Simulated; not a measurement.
# The potential step between two gates: 1T-PtSe2 under 1T-ZrS2, AB

Two oppositely charged gates put a neutral stack in a displacement field D. The voltage between them is D/ε₀ times an electrical distance, shorter than the real one because the stack screens.

How it was computed: unnamed code, plane waves with PAW datasets (the program's set soft_2), PBE-D3(BJ); isolated slab, charged sheets 4.5 Å from the outer atoms behind model barriers, atoms held. Voltages count from the uncharged case.

| run | D/ε₀ (V/nm) | step in an electron's potential, upper less lower gate (eV) |
| --- | --- | --- |
| run 1 | 0.000 | 0.000 |
| run 2 | 0.543 | 0.419 |
| run 3 | 1.086 | 0.839 |
| run 4 | 2.171 | 1.681 |
| run 5 | 4.343 | ? |

**Question.** What value belongs in the row marked “?”, and how far can the other rows tell?

A least-squares line through the 4 rows shown has slope 0.7744 and intercept −0.0009; no row lies more than 0.001 eV off it. The size of the slope, 0.774 nm, is the electrical distance; the sheets are 1.749 nm apart, and screening reaches beyond the outer atoms. At 4.343 it gives 0.7744 × 4.343 + (−0.0009) = 3.362 eV, beyond the rows fitted. Rounding and scatter of the rows alone allow about ±0.003 eV there.

The run itself gives 3.368 eV: a miss of +0.006 eV, or 0.2 % of the value. Screening stays linear to within 1 % over this range.

Caveats: The gates are model sheets, not atoms. Spin-orbit coupling is left out, which changes the bands of elements this heavy.

Measured cost of this study's runs, whether or not they are used above (PBE-D3(BJ), ZrPtSe2S2, 6 atoms, cutoff 420 eV), all on 4 threads of Arm Neoverse V2, shared host:

| run | k-mesh | runs | wall time |
| --- | --- | --- | --- |
| cell relaxation | 12×12×1 | 1 | 2.1 min |
| SCF, bands and DOS | 24×24×1 | 3 | 1.7 to 1.8 min each |
| SCF and bands | 24×24×1 | 2 | 1.8 to 1.9 min each |
